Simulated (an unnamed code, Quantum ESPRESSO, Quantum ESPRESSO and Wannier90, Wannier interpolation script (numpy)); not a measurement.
**Berry curvature and Hall response of 1 ML Ni on Au(001), 1 substrate layers**

How large a transverse current does the Berry curvature of 1 ML Ni on Au(001), 1 substrate layers drive, and how does it follow the filling?

Method: PBE, plane waves, spinors with spin–orbit coupling; Wannier interpolation, in Quantum ESPRESSO and Wannier90.

### Step 1. The structure

The cell holds 2 atoms: 1 Au and 1 Ni. Cell: a = 2.878 Å, b = 2.878 Å, c = 15.742 Å, α = 90.0°, β = 90.0°, γ = 90.0°. pseudomorphic film on the measured substrate lattice, hard-sphere layer spacings, unrelaxed, 14 A of vacuum. Vacuum lies along c.

 

### Step 2. Self-consistent run

Anomalous and spin Hall currents need spin–orbit coupling here, so the states are spinors from the start. The run fixes the density and the energy scale for the windows of the Wannier step. With the coupling on, the direction of the moments lowers the symmetry and decides which components may be finite.

Starting order: parallel moments, majority spin along (0.00, 0.00, 1.00).

The input, scf.in:

```
&control
  calculation = 'scf', prefix = 'w', outdir = './tmp', pseudo_dir = './pseudo'
/
&system
  ibrav = 0, nat = 2, ntyp = 2
  ecutwfc = 83
  occupations = 'smearing', smearing = 'fd', degauss = 0.003675
  nbnd = 55
  noncolin = .true., lspinorb = .true.
  starting_magnetization(2) = 0.083, angle1(2) = 0.0000, angle2(2) = 0.0000
/
&electrons
  conv_thr = 1e-09, mixing_beta = 0.4, mixing_mode = 'plain', electron_maxstep = 100
/
CELL_PARAMETERS angstrom
 2.87792500 0.00000000 0.00000000
 0.00000000 2.87792500 0.00000000
 0.00000000 0.00000000 15.74230100
ATOMIC_SPECIES
 Au 1.0 Au.upf
 Ni 1.0 Ni.upf
ATOMIC_POSITIONS crystal
 Au 0.00000000 0.00000000 0.44466200
 Ni 0.50000000 0.50000000 0.55533800
K_POINTS automatic
 7 7 1 0 0 0
```

Started as:

```console
$ OMP_NUM_THREADS=1 mpirun -n 2 pw.x -nk 2 -in scf.in > scf.out
```

Log:

```text
[excerpt: banner, timings and solver notes left out]
Program PWSCF v.7.5 starts
     bravais-lattice index     =            0
     lattice parameter (alat)  =       5.4385  a.u.
     unit-cell volume          =     879.8806 (a.u.)^3
     number of atoms/cell      =            2
     number of atomic types    =            2
     number of electrons       =        37.00
     number of Kohn-Sham states=           55
     kinetic-energy cutoff     =      83.0000  Ry
     charge density cutoff     =     332.0000  Ry
     scf convergence threshold =      1.0E-09
     mixing beta               =       0.4000
     number of iterations used =            8  plain     mixing
     Exchange-correlation= PBE
                           (   1   4   3   4   0   0   0)
     Noncollinear calculation with spin-orbit
     celldm(1)=   5.438490  celldm(2)=   0.000000  celldm(3)=   0.000000
     celldm(4)=   0.000000  celldm(5)=   0.000000  celldm(6)=   0.000000
     crystal axes: (cart. coord. in units of alat)
               a(1) = (   1.000000   0.000000   0.000000 )
               a(2) = (   0.000000   1.000000   0.000000 )
               a(3) = (   0.000000   0.000000   5.470018 )
     reciprocal axes: (cart. coord. in units 2 pi/alat)
               b(1) = (  1.000000  0.000000  0.000000 )
[... cut ...]
     estimated scf accuracy    <          7.3E-09 Ry
     total magnetization       =     0.00     0.00     0.82 Bohr mag/cell
     absolute magnetization    =     0.94 Bohr mag/cell
     iteration #100     ecut=    83.00 Ry     beta= 0.40
     total energy              =    -630.80845078 Ry
     estimated scf accuracy    <          8.1E-09 Ry
     total magnetization       =    -0.00     0.00     0.82 Bohr mag/cell
     absolute magnetization    =     0.94 Bohr mag/cell
     End of self-consistent calculation
     convergence NOT achieved after 100 iterations: stopping
     XML data file, charge density
     Called by init_run:
     Called by electrons:
     Called by c_bands:
     Called by *egterg:
     Called by h_psi:
                                        0.00s GPU  (    2326 calls)
     General routines
     Parallel routines
=------------------------------------------------------------------------------=
   JOB DONE.
=------------------------------------------------------------------------------=
=------------------------------------------------------------------------------=
   JOB DONE.
=------------------------------------------------------------------------------=
```

The job ended after 18 min (2 MPI ranks of Arm Neoverse V1, shared host).

The run stopped without converging, so none of its numbers is a property of the system.

### Step 3. Results

| Quantity | Value |
| --- | --- |
| Hall conductivities | none obtained |

What this shows: The self-consistent run didn't converge, so no Wannier model was built.

[Logs and program files are shortened in this print: banners, set-up blocks, solver, clock and traceback lines can be left out without a mark of their own.]

[Logs are printed without paths, hosts, clocks, repeated set-up lines and the standing remarks that a program may print on its own settings, such as how far it seeks lower states.]

[Hosts, paths, dates, database ids (printed as entryN), source tags and the programs' standing remarks are cut or masked in the printed files.]

[Where a cell is said to come from a database of computed structures, the database is the Materials Project.]

[Lattice constants of own cells that a recipe calls measured were typed without a cited source.]
